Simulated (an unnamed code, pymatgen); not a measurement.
# Powder indexing, worked

Radiation: Cu Kα (mean) X-rays, λ = 1.54184 Å. One phase. It contains Cd, F and H. Its calculated density is 6.60 g/cm³.

The pattern is calculated, not measured: kinematic powder X-ray diffraction, neutral independent atoms without anomalous dispersion, Lorentz-polarisation factor of an unpolarised beam without monochromator (pymatgen; isotropic B of 0.61 Å² (Cd), 0.97 Å² (F) and 1.18 Å² (H)). Listed are all lines between 0° and 75°.

2θ in degrees (relative intensity): 16.445 (1.6), 30.354 (100), 33.242 (20), 36.133 (56), 39.938 (0.5), 42.252 (18), 49.908 (25), 50.815 (1.9), 52.026 (18), 54.943 (0.3), 57.612 (16), 61.431 (24), 63.150 (11), 63.930 (3.9), 69.177 (6.4), 69.790 (0.7)

Q: What are the crystal system, the lattice parameters and the possible space groups?

A cell with tetragonal axes accounts for every line: 1/d² = (h² + k²)/a² + l²/c². Least squares over the listed lines gives 1/a² = 0.080912 and 1/c² = 0.034416 Å⁻².

| 2θ (°) | 1/d² obs | hkl | 1/d² calc |
| --- | --- | --- | --- |
| 16.445 | 0.03442 | 001 | 0.03442 |
| 30.354 | 0.11533 | 101 | 0.11533 |
| 33.242 | 0.13767 | 002 | 0.13767 |
| 36.133 | 0.16182 | 110 | 0.16182 |
| 39.938 | 0.19624 | 111 | 0.19624 |
| 42.252 | 0.21857 | 102 | 0.21858 |
| 49.908 | 0.29949 | 112 | 0.29949 |
| 50.815 | 0.30974 | 003 | 0.30975 |
| 52.026 | 0.32365 | 200 | 0.32365 |
| 54.943 | 0.35807 | 201 | 0.35807 |
| 57.612 | 0.39066 | 103 | 0.39066 |
| 61.431 | 0.43898 | 211 | 0.43898 |
| 63.150 | 0.46132 | 202 | 0.46132 |
| 63.930 | 0.47158 | 113 | 0.47157 |
| 69.177 | 0.54223 | 212 | 0.54223 |
| 69.790 | 0.55066 | 004 | 0.55066 |

Cell: a = 3.5155 Å, c = 5.3904 Å; volume 66.6 Å³.

In the true structure no condition holds for general hkl: the lattice is primitive. Further conditions: hk0: h+k=2n (conditions on zones mark glide planes, those on rows screw axes). Absences alone leave P4/n and P4/nmm; intensities must choose among them.

The cell's mass is ρV/1.6605 = 265 u, which 2 × CdHF (132.42 u each) matches.

The pattern was computed from this structure, CdHF, P4/nmm (no. 129, origin choice 1):

| site | atom | x | y | z |
| --- | --- | --- | --- | --- |
| 2c | Cd | 1/2 | 0 | 0.7852 |
| 2c | F | 1/2 | 0 | 0.3826 |
| 2a | H | 1/2 | 1/2 | 0 |

The structure is made up (other elements in a known structure type) and was relaxed with DFT (r2SCAN) in that symmetry; it need not be stable.

Measured cost of the runs behind these results (CdHF), all on 4 threads of Intel Xeon Platinum 8581C at 2.10GHz (Emerald Rapids), shared host:

| program | run | level | atoms | k-mesh | cutoff | wall time |
| --- | --- | --- | --- | --- | --- | --- |
| pymatgen | X-ray powder pattern | – | – | – | – | 1.4 s |
| unnamed code | cell relaxation | r2SCAN | 6 | 7×7×5 | 500 eV | 22 s |

[A formula made up here can match a known compound.]
